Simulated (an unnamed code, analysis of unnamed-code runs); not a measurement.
## Charge state 0 of Ag_Ba in BaO (Fm-3m)

Wanted: the geometry of Ag_Ba at charge 0 in BaO (Fm-3m), and the states that it brings. We take a cell of 64 host atoms with 1 Ba taken out and 1 Ag put in.

Calculated with the unnamed code; plane-wave PAW DFT, LDA; relaxation and single points of a defect supercell.

## Step 1: Set-up

The cell holds 64 atoms: 31 Ba, 32 O and 1 Ag. Cell: a = 10.868 Å, b = 10.868 Å, c = 10.868 Å, α = 90.0°, β = 90.0°, γ = 90.0°. It derives from BaO (space group Fm-3m). Nearest the centre at fractional (0.500, 0.500, 0.500): Ag57 at 0.00 Å, O31 at 2.72 Å, O61 at 2.72 Å, O53 at 2.72 Å, O63 at 2.72 Å, O62 at 2.72 Å, O46 at 2.72 Å, Ba12 at 3.84 Å.

The host's dielectric constants go in as inputs: 4.31 for the electrons alone, 77.09 with the ions, computed on the host (DFPT, PBEsol, on the LDA cell), and a cell off the functional's own equilibrium shifts the ionic part.

The cell's shortest repeat is 10.9 Å.

The total moment is held at 1 μB.

## Step 2: Relaxation, LDA

Each atom starts 0.05 Å or so off its site in a random direction: a symmetric start keeps its symmetry, and would miss off-centre moves and Jahn–Teller distortions. Forces are taken at the zone centre alone. The electron count is odd, so at least one spin is unpaired; this run locks the moment at 1 μB.

Input file q0_M1.relax_smeared/input.yaml:

```yaml
crystal:
  lattice:
    - [10.86807509, 0.0, 0.0]
    - [0.0, 10.86807509, 0.0]
    - [0.0, 0.0, 10.86807509]
  atoms:
    - { symbol: Ba, position: [0.0, 0.0, 0.0] }
    - { symbol: Ba, position: [0.0, 0.25, 0.25] }
    - { symbol: Ba, position: [0.25, 0.0, 0.25] }
    - { symbol: Ba, position: [0.25, 0.25, 0.0] }
    - { symbol: O, position: [0.0, 0.0, 0.25] }
    - { symbol: O, position: [0.0, 0.25, 0.0] }
    - { symbol: O, position: [0.25, 0.0, 0.0] }
    - { symbol: O, position: [0.25, 0.25, 0.25] }
    - { symbol: Ba, position: [0.0, 0.0, 0.5] }
    - { symbol: Ba, position: [0.0, 0.25, 0.75] }
    - { symbol: Ba, position: [0.25, 0.0, 0.75] }
    - { symbol: Ba, position: [0.25, 0.25, 0.5] }
    - { symbol: O, position: [0.0, 0.0, 0.75] }
    - { symbol: O, position: [0.0, 0.25, 0.5] }
    - { symbol: O, position: [0.25, 0.0, 0.5] }
    - { symbol: O, position: [0.25, 0.25, 0.75] }
    - { symbol: Ba, position: [0.0, 0.5, 0.0] }
    - { symbol: Ba, position: [0.0, 0.75, 0.25] }
    - { symbol: Ba, position: [0.25, 0.5, 0.25] }
    - { symbol: Ba, position: [0.25, 0.75, 0.0] }
    - { symbol: O, position: [0.0, 0.5, 0.25] }
    - { symbol: O, position: [0.0, 0.75, 0.0] }
    - { symbol: O, position: [0.25, 0.5, 0.0] }
    - { symbol: O, position: [0.25, 0.75, 0.25] }
    - { symbol: Ba, position: [0.0, 0.5, 0.5] }
    - { symbol: Ba, position: [0.0, 0.75, 0.75] }
    - { symbol: Ba, position: [0.25, 0.5, 0.75] }
    - { symbol: Ba, position: [0.25, 0.75, 0.5] }
    - { symbol: O, position: [0.0, 0.5, 0.75] }
    - { symbol: O, position: [0.0, 0.75, 0.5] }
    - { symbol: O, position: [0.25, 0.5, 0.5] }
    - { symbol: O, position: [0.25, 0.75, 0.75] }
    - { symbol: Ba, position: [0.5, 0.0, 0.0] }
    - { symbol: Ba, position: [0.5, 0.25, 0.25] }
    - { symbol: Ba, position: [0.75, 0.0, 0.25] }
    - { symbol: Ba, position: [0.75, 0.25, 0.0] }
    - { symbol: O, position: [0.5, 0.0, 0.25] }
    - { symbol: O, position: [0.5, 0.25, 0.0] }
    - { symbol: O, position: [0.75, 0.0, 0.0] }
    - { symbol: O, position: [0.75, 0.25, 0.25] }
    - { symbol: Ba, position: [0.5, 0.0, 0.5] }
    - { symbol: Ba, position: [0.5, 0.25, 0.75] }
    - { symbol: Ba, position: [0.75, 0.0, 0.75] }
    - { symbol: Ba, position: [0.75, 0.25, 0.5] }
    - { symbol: O, position: [0.5, 0.0, 0.75] }
    - { symbol: O, position: [0.5, 0.25, 0.5] }
    - { symbol: O, position: [0.75, 0.0, 0.5] }
    - { symbol: O, position: [0.75, 0.25, 0.75] }
    - { symbol: Ba, position: [0.5, 0.5, 0.0] }
    - { symbol: Ba, position: [0.5, 0.75, 0.25] }
    - { symbol: Ba, position: [0.75, 0.5, 0.25] }
    - { symbol: Ba, position: [0.75, 0.75, 0.0] }
    - { symbol: O, position: [0.5, 0.5, 0.25] }
    - { symbol: O, position: [0.5, 0.75, 0.0] }
    - { symbol: O, position: [0.75, 0.5, 0.0] }
    - { symbol: O, position: [0.75, 0.75, 0.25] }
    - { symbol: Ag, position: [0.5, 0.5, 0.5] }
    - { symbol: Ba, position: [0.5, 0.75, 0.75] }
    - { symbol: Ba, position: [0.75, 0.5, 0.75] }
    - { symbol: Ba, position: [0.75, 0.75, 0.5] }
    - { symbol: O, position: [0.5, 0.5, 0.75] }
    - { symbol: O, position: [0.5, 0.75, 0.5] }
    - { symbol: O, position: [0.75, 0.5, 0.5] }
    - { symbol: O, position: [0.75, 0.75, 0.75] }
  host:
    repeats: [2, 2, 2]
    atoms:
      - { symbol: Ba, position: [0.0, 0.0, 0.0] }
      - { symbol: Ba, position: [0.0, 0.5, 0.5] }
      # ... 6 more atoms of the perfect host
basis:
  ecutwfc: 420
  xc_grid: 2
hamiltonian:
  xc: lda
kpoints:
  mp_grid: { grid: [1, 1, 1] }
magnetization:
  spin_polarized: true
  initial_magnetization: 1
  spin_locking: { lock_magnetization: hard }
scf:
  occupations: { method: fermi_dirac, width: 0.01 }
  max_iter: 80
output:
  forces: true
  charged_corrections:
    epsilon: 4.31
    static_epsilon: 77.09
    defect_position: [0.5, 0.5, 0.5]
relax:
  f_tol: 0.01
  max_steps: 80
  random_displacement: { amplitude: 0.05, seed: 6804 }
checkpoint:
  write: "../q0_M1.relax_smeared.run"
  compress: false
  write_wavefunctions: true
  write_every: 100000
```

Started as:

```bash
$ dft run input.yaml --threads 4 --pin off --max-ram 14131MiB --backend cpu --events-out ev --progress --plain --runs-dir out
```

Numbers of over 12 decimals in the logs are rounded to 6 here.

The log of the run:

```text
[... repeated set-up lines and file paths are left out, and long positions are rounded to six places ...]
Engine: dft, aarch64-unknown-linux-gnu
Pseudopotentials: kind: paw
Pseudopotential: Ba, paw, valence charge 10, recommended cutoff 420 eV (normal), Ba.paw
Pseudopotential: O, paw, valence charge 6, recommended cutoff 420 eV (normal), O.paw
Pseudopotential: Ag, paw, valence charge 19, recommended cutoff 420 eV (normal), Ag.paw
Functional definition: SPW92
  exchange = slater_x
  correlation = pw_c
Crystal: 64 atoms, lattice volume = 1283.683 Å³
Basis set: ecut = 420 eV, 25173 PW (Γ), exchange–correlation on 150×150×150 points (8 copies of the dense FFT grid, shifted against one another)
Bands: 325, of which v1, the nominal top of the filled ones, is band 261 counted from 1 (260 counted from 0)
Symmetry: 1 space group operations
k-points: 1
Non-local potential: Ba, projectors of the file, l = 0: 3, l = 1: 2, l = 2: 2, l = 3: 2
Non-local potential: O, projectors of the file, l = 0: 2, l = 1: 2, l = 2: 1
Non-local potential: Ag, projectors of the file, l = 0: 3, l = 1: 2, l = 2: 2, l = 3: 1
PAW form: soft (Blöchl's): semilocal exchange-correlation on the pseudo side does not see the compensation charge
PAW frozen core: Ba, regenerated for the run's functional, and the local potential with it (the file was generated under x = pbe(κ = 0.804, μ = 0.219515), c = pbe(β = 0.066725))
PAW frozen core: O, regenerated for the run's functional, and the local potential with it (the file was generated under x = pbe(κ = 0.804, μ = 0.219515), c = pbe(β = 0.066725))
PAW frozen core: Ag, regenerated for the run's functional, and the local potential with it (the file was generated under x = pbe(κ = 0.804, μ = 0.219515), c = pbe(β = 0.066725))
PAW one-centre angular grid: Ba, 194 points (default); XC on 64 Gauss nodes
PAW one-centre angular grid: O, 110 points (default); XC on 64 Gauss nodes
PAW one-centre angular grid: Ag, 590 points (default); XC on 64 Gauss nodes
Initial density: superposition of atomic densities (chi_scale 0.1, normalization cell, long waves kept (reshape's long-wave potential 0.39 eV rms))
Starting moments: Σ|m| = 1 μB on 64 of 64 sites
Initial wavefunctions: pseudopotential atomic-orbital guess
Functional: x = slater, c = lda
SCF iter   1: F=—  HF=-204538.678572 eV  |F-HF|=—  |Δ(HF+E_count)|=         —  Δρ=8.83e-2 (↑8.83e-2 ↓8.76e-2)  dr2=1.04e3  dr2_m=8.53e-3  M=1.000 μB ∫|m|=1.017 μB  β_m=0.30  ethr=3.10e-3  ⟨swp⟩=7.0  Hψ=2740  notcnv=0  defer=65
preconditioner: auto → Resta (q_TF=auto, 2.348 Å⁻¹)  ε∞=4.6  [insulator: Δε(μ)=0.040 eV  Ē_g=11.652 eV  σ=0.010 eV  W_gap=0.76  n_scr=256 (ndim 8)  ℏωp=22.0 eV  f_vac=0.000  D(μ)=21.05/eV (n_scr^D=92)  ε∞_Penn≈4.6]
spin=Collinear: Resta preconditioning applied to the charge; magnetization (m = ρ↑ − ρ↓) channel mixes plain (no charge-response kernel on spin).
SCF iter   2: F=—  HF=-204490.952183 eV  |F-HF|=—  |Δ(HF+E_count)|=    4.77e1  Δρ=3.45e-2 (↑3.39e-2 ↓3.45e-2)  dr2=6.73e1  dr2_m=3.07e-2  M=1.000 μB ∫|m|=1.019 μB  β_m=0.27  ethr=3.10e-3  ⟨swp⟩=4.5  Hψ=2793  notcnv=0  defer=108
SCF iter   3: F=—  HF=-204478.646784 eV  |F-HF|=—  |Δ(HF+E_count)|=    1.23e1  Δρ=2.17e-2 (↑2.14e-2 ↓2.17e-2)  dr2=3.02e1  dr2_m=9.13e-3  M=1.000 μB ∫|m|=1.019 μB  β_m=0.64  ethr=3.10e-3  ⟨swp⟩=4.0  Hψ=1294  notcnv=0  defer=108
SCF iter   4: F=—  HF=-204470.719893 eV  |F-HF|=—  |Δ(HF+E_count)|=    7.93e0  Δρ=1.10e-2 (↑5.93e-3 ↓1.10e-2)  dr2=4.38e0  dr2_m=1.53e-1  M=1.000 μB ∫|m|=1.123 μB  β_m=0.65  ethr=3.10e-3  ⟨swp⟩=10.0  Hψ=2598  notcnv=0  defer=110
SCF iter   5: F=—  HF=-204470.790227 eV  |F-HF|=—  |Δ(HF+E_count)|=   7.03e-2  Δρ=8.42e-3 (↑5.73e-3 ↓8.42e-3)  dr2=2.68e0  dr2_m=3.91e-2  M=1.000 μB ∫|m|=1.129 μB  β_m=0.56  ethr=8.41e-4  ⟨swp⟩=8.0  Hψ=2091  notcnv=0  defer=110
SCF iter   6: F=—  HF=-204470.412789 eV  |F-HF|=—  |Δ(HF+E_count)|=   3.77e-1  Δρ=4.31e-3 (↑1.91e-3 ↓4.31e-3)  dr2=5.78e-1  dr2_m=3.53e-2  M=1.000 μB ∫|m|=1.130 μB  β_m=0.57  ethr=5.15e-4  ⟨swp⟩=5.0  Hψ=1294  notcnv=0  defer=112
SCF iter   7: F=—  HF=-204470.380070 eV  |F-HF|=—  |Δ(HF+E_count)|=   3.27e-2  Δρ=5.26e-3 (↑1.08e-3 ↓5.26e-3)  dr2=7.41e-1  dr2_m=6.40e-2  M=1.000 μB ∫|m|=1.146 μB  β_m=0.44  ethr=1.11e-4  ⟨swp⟩=3.0  Hψ=952  notcnv=0  defer=110
SCF iter   8: F=—  HF=-204470.350676 eV  |F-HF|=—  |Δ(HF+E_count)|=   2.94e-2  Δρ=2.34e-3 (↑6.65e-4 ↓2.34e-3)  dr2=1.35e-1  dr2_m=1.56e-2  M=1.000 μB ∫|m|=1.124 μB  β_m=0.49  ethr=1.11e-4  ⟨swp⟩=2.0  Hψ=1288  notcnv=0  defer=110
SCF iter   9: F=—  HF=-204470.344906 eV  |F-HF|=—  |Δ(HF+E_count)|=   5.77e-3  Δρ=1.62e-3 (↑7.43e-4 ↓1.62e-3)  dr2=9.12e-2  dr2_m=5.72e-3  M=1.000 μB ∫|m|=1.118 μB  β_m=0.44  ethr=2.60e-5  ⟨swp⟩=3.5  Hψ=1134  notcnv=0  defer=110
SCF iter  10: F=—  HF=-204470.337373 eV  |F-HF|=—  |Δ(HF+E_count)|=   7.53e-3  Δρ=8.14e-4 (↑4.19e-4 ↓8.14e-4)  dr2=2.01e-2  dr2_m=1.53e-3  M=1.000 μB ∫|m|=1.114 μB  β_m=0.40  ethr=1.75e-5  ⟨swp⟩=6.0  Hψ=1098  notcnv=0  defer=112
SCF iter  11: F=—  HF=-204470.335527 eV  |F-HF|=—  |Δ(HF+E_count)|=   1.85e-3  Δρ=2.64e-4 (↑2.02e-4 ↓2.64e-4)  dr2=2.18e-3  dr2_m=2.99e-4  M=1.000 μB ∫|m|=1.114 μB  β_m=0.46  ethr=3.86e-6  ⟨swp⟩=2.0  Hψ=923  notcnv=0  defer=110
SCF iter  12: F=—  HF=-204470.333737 eV  |F-HF|=—  |Δ(HF+E_count)|=   1.79e-3  Δρ=2.12e-4 (↑1.13e-4 ↓2.12e-4)  dr2=1.17e-3  dr2_m=1.55e-4  M=1.000 μB ∫|m|=1.115 μB  β_m=0.51  ethr=4.19e-7  ⟨swp⟩=2.0  Hψ=1062  notcnv=0  defer=110
SCF iter  13: F=—  HF=-204470.333650 eV  |F-HF|=—  |Δ(HF+E_count)|=   8.71e-5  Δρ=8.33e-5 (↑5.38e-5 ↓8.33e-5)  dr2=2.55e-4  dr2_m=1.06e-5  M=1.000 μB ∫|m|=1.115 μB  β_m=0.45  ethr=2.25e-7  ⟨swp⟩=2.0  Hψ=1062  notcnv=0  defer=110
SCF iter  14: F=—  HF=-204470.333623 eV  |F-HF|=—  |Δ(HF+E_count)|=   2.68e-5  Δρ=4.44e-5 (↑2.57e-5 ↓4.44e-5)  dr2=5.98e-5  dr2_m=4.07e-6  M=1.000 μB ∫|m|=1.116 μB  β_m=0.43  ethr=4.88e-8  ⟨swp⟩=2.0  Hψ=942  notcnv=0  defer=110
SCF iter  15: F=—  HF=-204470.333620 eV  |F-HF|=—  |Δ(HF+E_count)|=   3.13e-6  Δρ=3.11e-5 (↑1.51e-5 ↓3.11e-5)  dr2=3.02e-5  dr2_m=1.93e-6  M=1.000 μB ∫|m|=1.116 μB  β_m=0.38  ethr=1.15e-8  ⟨swp⟩=2.0  Hψ=1062  notcnv=0  defer=110
SCF iter  16: F=—  HF=-204470.333618 eV  |F-HF|=—  |Δ(HF+E_count)|=   2.48e-6  Δρ=8.90e-6 (↑8.14e-6 ↓8.90e-6)  dr2=3.75e-6  dr2_m=2.13e-7  M=1.000 μB ∫|m|=1.116 μB  β_m=0.42  ethr=5.79e-9  ⟨swp⟩=2.5  Hψ=1131  notcnv=0  defer=110
SCF iter  17: F=—  HF=-204470.333617 eV  |F-HF|=—  |Δ(HF+E_count)|=   1.92e-7  Δρ=6.64e-6 (↑3.80e-6 ↓6.64e-6)  dr2=1.23e-6  dr2_m=1.10e-7  M=1.000 μB ∫|m|=1.116 μB  β_m=0.42  ethr=4.80e-10  ⟨swp⟩=5.0  Hψ=1963  notcnv=0
[...]
relax step   4: F+E_penalty+E_count = -204471.53428443 eV  Δ(F+E_penalty+E_count) = -1.387e-1 eV  max|allowed force component| = 3.534e-1 eV/Å  Δτ_max = 0.1953 Å  (10 SCF iters, dr2 threshold 1.36e-5 eV, accepted)
relax step   5: F+E_penalty+E_count = -204471.67322508 eV  Δ(F+E_penalty+E_count) = -1.389e-1 eV  max|allowed force component| = 3.806e-1 eV/Å  Δτ_max = 0.1928 Å  (12 SCF iters, dr2 threshold 2.30e-5 eV, accepted)
relax step   6: F+E_penalty+E_count = -204471.82639170 eV  Δ(F+E_penalty+E_count) = -1.532e-1 eV  max|allowed force component| = 3.025e-1 eV/Å  Δτ_max = 0.1923 Å  (11 SCF iters, dr2 threshold 1.00e-4 eV, accepted)
relax step   7: F+E_penalty+E_count = -204472.08871450 eV  Δ(F+E_penalty+E_count) = -2.623e-1 eV  max|allowed force component| = 1.429e-1 eV/Å  Δτ_max = 0.2000 Å  (11 SCF iters, dr2 threshold 5.78e-5 eV, accepted)
relax step   8: F+E_penalty+E_count = -204472.21403751 eV  Δ(F+E_penalty+E_count) = -1.253e-1 eV  max|allowed force component| = 5.323e-2 eV/Å  Δτ_max = 0.2000 Å  (14 SCF iters, dr2 threshold 4.56e-6 eV, accepted)
relax step   9: F+E_penalty+E_count = -204472.24043817 eV  Δ(F+E_penalty+E_count) = -2.640e-2 eV  max|allowed force component| = 2.262e-2 eV/Å  Δτ_max = 0.0728 Å  (14 SCF iters, dr2 threshold 3.93e-7 eV, accepted)
relax step  10: F+E_penalty+E_count = -204472.23573377 eV  Δ(F+E_penalty+E_count) = +4.704e-3 eV  max|allowed force component| = 6.160e-2 eV/Å  Δτ_max = 0.0461 Å  (17 SCF iters, rejected (line search))
relax step  11: F+E_penalty+E_count = -204472.24351631 eV  Δ(F+E_penalty+E_count) = -3.078e-3 eV  max|allowed force component| = 9.271e-3 eV/Å  Δτ_max = 0.0230 Å  (15 SCF iters, accepted)
relax step  12: F+E_penalty+E_count = -204472.24352884 eV  Δ(F+E_penalty+E_count) = -1.253e-5 eV  max|allowed force component| = 2.798e-2 eV/Å  Δτ_max = 0.0192 Å  (14 SCF iters, accepted)
relax step  13: F+E_penalty+E_count = -204472.24353320 eV  Δ(F+E_penalty+E_count) = -4.363e-6 eV  max|allowed force component| = 2.807e-2 eV/Å  Δτ_max = 0.0002 Å  (4 SCF iters, dr2 threshold 1.31e-7 eV, accepted)
relax step  14: F+E_penalty+E_count = -204472.24417731 eV  Δ(F+E_penalty+E_count) = -6.441e-4 eV  max|allowed force component| = 5.563e-3 eV/Å  Δτ_max = 0.0064 Å  (10 SCF iters, dr2 threshold 7.88e-7 eV, accepted)
iter 1 solved again at ethr=9.95e-11 eV; its pass at ethr=3.10e-3 eV (dr2=5.18e-7 eV) is discarded
SCF iter   1: F=—  HF=-204472.244178 eV  |F-HF|=—  |Δ(HF+E_count)|=         —  Δρ=2.54e-6 (↑1.99e-6 ↓2.54e-6)  dr2=5.18e-7  dr2_m=3.39e-9  M=1.000 μB ∫|m|=1.129 μB  β_m=0.30  ethr=9.95e-11  ⟨swp⟩=1.0  Hψ=1806  notcnv=0  defer=120
SCF iter   2: F=—  HF=-204472.244178 eV  |F-HF|=—  |Δ(HF+E_count)|=   4.46e-8  Δρ=8.59e-7 (↑8.00e-7 ↓8.59e-7)  dr2=2.79e-7  dr2_m=7.28e-10  M=1.000 μB ∫|m|=1.129 μB  β_m=0.36  ethr=9.94e-11  ⟨swp⟩=2.0  Hψ=634  notcnv=0  defer=120
SCF iter   3: F=—  HF=-204472.244178 eV  |F-HF|=—  |Δ(HF+E_count)|=   1.42e-8  Δρ=6.54e-7 (↑6.09e-7 ↓6.54e-7)  dr2=2.13e-7  dr2_m=4.75e-10  M=1.000 μB ∫|m|=1.129 μB  β_m=0.68  ethr=5.35e-11  ⟨swp⟩=1.0  Hψ=530  notcnv=0  defer=120
SCF iter   4: F=—  HF=-204472.244178 eV  |F-HF|=—  |Δ(HF+E_count)|=   2.62e-8  Δρ=1.69e-6 (↑9.27e-7 ↓1.69e-6)  dr2=1.52e-7  dr2_m=2.88e-9  M=1.000 μB ∫|m|=1.129 μB  β_m=0.53  ethr=4.09e-11  ⟨swp⟩=2.0  Hψ=1052  notcnv=0  defer=120
SCF iter   5: F=-204472.244178 eV  HF=-204472.244178 eV  |F-HF|=1.28e-8  |Δ(HF+E_count)|=   2.25e-8  Δρ=3.93e-7 (↑2.61e-7 ↓3.93e-7)  dr2=1.59e-8  dr2_m=2.92e-10  M=1.000 μB ∫|m|=1.129 μB  ethr=1.92e-11  ⟨swp⟩=3.0  Hψ=1712  notcnv=0
SCF 15 converged in 5 iterations: F = -204472.244178 eV  dr2 = 1.59e-8
relax step  15: F+E_penalty+E_count = -204472.24417765 eV  Δ(F+E_penalty+E_count) = -3.431e-7 eV  max|allowed force component| = 5.399e-3 eV/Å  Δτ_max = 0.0000 Å  (5 SCF iters, accepted)
NSCF: frozen V_eff on 1 k-points
the band table was solved once a step of the walk had ended and its energy, with any forces and stress, was formed, with the checks that follow a solve (2610 applications of the Hamiltonian). They found nothing against the state; [...]
SCF converged after 5 iterations
Magnetization: 1.0000 μB (261.0000 up, 260.0000 down)
Absolute magnetization: 1.1286 μB (∫|ρ↑−ρ↓|, with the PAW one-centre terms)
Spin contamination: 0.0007 ħ² per cell (⟨S²⟩ above its minimum at these occupations)
Per-site moments (μB) at R_I (Å): [(0.00564499, 1.042347), (0.00268426, 1.043728), (0.00538849, 1.050890), [... 61 left out ...]
Free energy (F): -204472.244178 eV
Harris-Foulkes:  -204472.244178 eV  (|F-HF|=1.28e-8)
Internal energy: -204472.227806 eV  (E = F + TS)
E sigma→0 (E₀):  -204472.235992 eV
Entropy (-TS):   -0.016372 eV (-0.256 meV/atom)
Fermi energy:    8.864879 (↑ 9.971660, ↓ 8.864583) eV
--- Per-component energies (eV) ---
  E_band       = -659.450385
  E_kinetic    = 11417.144679
  E_local      = -21484.286361  (includes V_loc(G=0)·N_el)
  E_nonlocal   = 3560.108878
  E_hartree    = 8072.238179
  E_xc         = -7745.685419
  E_vxc        = -7518.053515  (∫ρ·V_xc dr)
  E_paw        = -165260.650787  (= ΣΔE_a)
  E_vpaw       = -2778.916145  (= ΣTr[D̂ρ^β])
  E_aug_tail   = 0.078738  (compensation charges beyond the density's cutoff)
  E_ewald      = -33043.759992
  E_core_change = 12.584279  (= ΣΔE_core)
  E_smearing   = -0.016372  (= −TS)
  E_closure    = 0.000000  (closes the sum)
  Σ components = -204472.244178   (vs F -204472.244178, Δ=0.00e0)
--- Forces (eV/Å), atoms counted from 1 ---
  atom   1  Ba    -0.00233622     0.00141083     0.00062739
  atom   2  Ba    -0.00163449    -0.00080326     0.00012121
  [... 9 atoms left out ...]
  atom  12  Ba    -0.00239659    -0.00167208    -0.00092221
  [... 6 atoms left out ...]
  atom  19  Ba    -0.00407840    -0.00055988    -0.00139039
  [... 11 atoms left out ...]
  atom  31  O      0.00431271     0.00044770    -0.00032707
  [... 2 atoms left out ...]
  atom  34  Ba    -0.00038810    -0.00504146     0.00094089
  [... 11 atoms left out ...]
  atom  46  O     -0.00234732     0.00163378    -0.00093236
  [... 6 atoms left out ...]
  atom  53  O      0.00086721     0.00042088     0.00053027
  [... 3 atoms left out ...]
  atom  57  Ag     0.00129983    -0.00020797    -0.00042713
  [... 3 atoms left out ...]
  atom  61  O     -0.00183805     0.00196963     0.00032041
  atom  62  O     -0.00011428    -0.00102393     0.00064641
  atom  63  O     -0.00261399     0.00202533    -0.00143342
  [... 1 atom left out ...]
  max |Σ_I F_I| component: 7.42e-6 eV/Å
--- Band table (eV) ---
  k-point 0 ↑: bands = ["-81.2214", "-44.9038", "-44.7412", "-44.7398", [... 317 left out ...] "15.0266", "15.0586", "15.2662", "15.2755"]
  k-point 0 ↓: bands = ["-81.2208", "-44.9034", "-44.7405", "-44.7391", [... 317 left out ...] "15.0333", "15.0665", "15.2668", "15.2761"]
--- Relaxed structure (15 steps of the walk, 14 accepted, 0 SCFs on fresh bases) ---
  F+E_penalty+E_count = -204472.24417765 eV   max|allowed force component| = 5.399e-3 eV/Å
  atoms:
    - { symbol: Ba, position: [-0.008067, 0.005681, -0.006176] }
    - { symbol: Ba, position: [-0.011280, 0.258685, 0.245010] }
    [... 9 atoms left out ...]
    - { symbol: Ba, position: [0.242125, 0.255305, 0.493813] }
    [... 6 atoms left out ...]
    - { symbol: Ba, position: [0.254920, 0.505470, 0.246804] }
    [... 11 atoms left out ...]
    - { symbol: O, position: [0.256394, 0.495834, 0.503689] }
    [... 2 atoms left out ...]
    - { symbol: Ba, position: [0.490724, 0.268258, 0.247683] }
    [... 11 atoms left out ...]
    - { symbol: O, position: [0.501831, 0.255441, 0.506225] }
    [... 6 atoms left out ...]
    - { symbol: O, position: [0.503003, 0.498148, 0.214734] }
    [... 3 atoms left out ...]
    - { symbol: Ag, position: [0.454829, 0.455886, 0.543626] }
    [... 3 atoms left out ...]
    - { symbol: O, position: [0.501817, 0.493249, 0.744058] }
    - { symbol: O, position: [0.503059, 0.784752, 0.501329] }
    - { symbol: O, position: [0.781989, 0.499413, 0.500112] }
    [... 1 atom left out ...]
```

Elapsed: 6.2 min, on 4 threads of Arm Neoverse V2, shared host; peak memory 2.5 GiB; 24 min of CPU time.

Step by step:

```tsv
step	energy less that of the first step (eV)	largest force component (eV/Å)
1	0.0000	0.9099
2	-0.6338	0.6327
3	-1.0619	0.2715
4	-1.2007	0.3534
5	-1.3396	0.3806
6	-1.4928	0.3025
7	-1.7551	0.1429
8	-1.8804	0.0532
9	-1.9068	0.0226
10	-1.9021	0.0616
11	-1.9099	0.0093
12	-1.9099	0.0280
13	-1.9099	0.0281
14	-1.9106	0.0056
15	-1.9106	0.0054
```

Relaxation step 10 was tried and not accepted.

The atoms that moved most (Å, from the sites as typed, ahead of the random displacement, the mean shift of all atoms taken out):

```tsv
atom	dx	dy	dz	length
Ag57	-0.483	-0.475	0.475	0.828
O53	0.040	-0.016	-0.382	0.384
O62	0.041	0.382	0.016	0.384
O63	0.355	-0.002	0.002	0.355
Ba59	-0.114	0.040	-0.210	0.242
Ba44	-0.114	0.210	-0.040	0.242
Ba34	-0.093	0.202	-0.024	0.224
Ba58	-0.093	0.024	-0.202	0.224
```

The largest force component ends at 0.0054 eV/Å, within the tolerance of 0.01 eV/Å. The energy fell by 1.91 eV, counted from the randomly displaced start.

Neighbours of Ag57 at the end:

```tsv
atom	distance (Å)
O31	2.242
O61	2.274
O46	2.274
Ba42	3.166
Ba12	3.223
Ba27	3.224
O63	3.618
O62	3.642
O53	3.642
```

(Part 1 of 2 ends here.)

[Logs are printed without paths, hosts, clocks, repeated set-up lines and the standing remarks that a program may print on its own settings, such as how far it seeks lower states.]

[Hosts, paths, dates, database ids (printed as entryN), source tags and the programs' standing remarks are cut or masked in the printed files.]

[A defect's name tells the site on which it was built; relaxed atoms can leave that site.]

[For some hosts the program warned that the k-mesh of the response run may be too coarse for force constants and the static dielectric constant; such warnings are not shown here.]
